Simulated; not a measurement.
```xyz
8
Lattice="3.331 0.000 0.000 -1.665 2.884 0.000 0.000 0.000 54.757" Properties=species:S:1:pos:R:3 subject="The stack of 2H-WSSe under Sc2CCl2 MXene, shifted by a third of the diagonal between two gates" method="plane-wave DFT, PBE-D3(BJ), built-in PAW (and 1 further level or step)" program="unnamed code" settings_of_one_run="cutoff 420 eV, 54×54×1 k-mesh, Fermi-Dirac occupations, smearing width 0.02585 eV, 2 layers, gates two, alike, added electrons 0, PAW set soft 2, distance from the layer to a gate 6 Å" cost="10 runs, 75 min in all on 4 threads of Arm Neoverse V1, shared host (the runs of this entry)" notes="The program’s warnings: xc potential rough in thin density. Spin-orbit coupling is left out, which matters for the bands of elements this heavy. The MXene’s terminations sit over the metal atoms of its far layer; the site over carbon or nitrogen, which some compounds prefer, was not run." gap_with_uncharged_gates="0.287 eV" gate_voltage_at_10x1e13_holes_per_cm2="-5.12 V" gate_voltage_at_10x1e13_electrons_per_cm2="+5.20 V" total_capacitance_near_6p5x1e13_holes_per_cm2="3.30 µF/cm²"
Se    0.000    1.923   21.350
W     0.000    0.000   23.029
S     0.000    1.923   24.530
Cl    1.665    0.961   27.542
Sc    0.000    0.000   29.233
C     0.000    1.923   30.471
Sc    1.665    0.961   31.710
Cl    0.000    0.000   33.407
```

[Logs are printed without paths, hosts, clocks, repeated set-up lines and the standing remarks that a program may print on its own settings, such as how far it seeks lower states.]

[Hosts, paths, dates, database ids (printed as entryN), source tags and the programs' standing remarks are cut or masked in the printed files.]

[Maps of the electrostatic potential energy from the program leave out the sawtooth potential of an applied field or a dipole correction, so their vacuum need not be flat; planar profiles and work functions include it.]
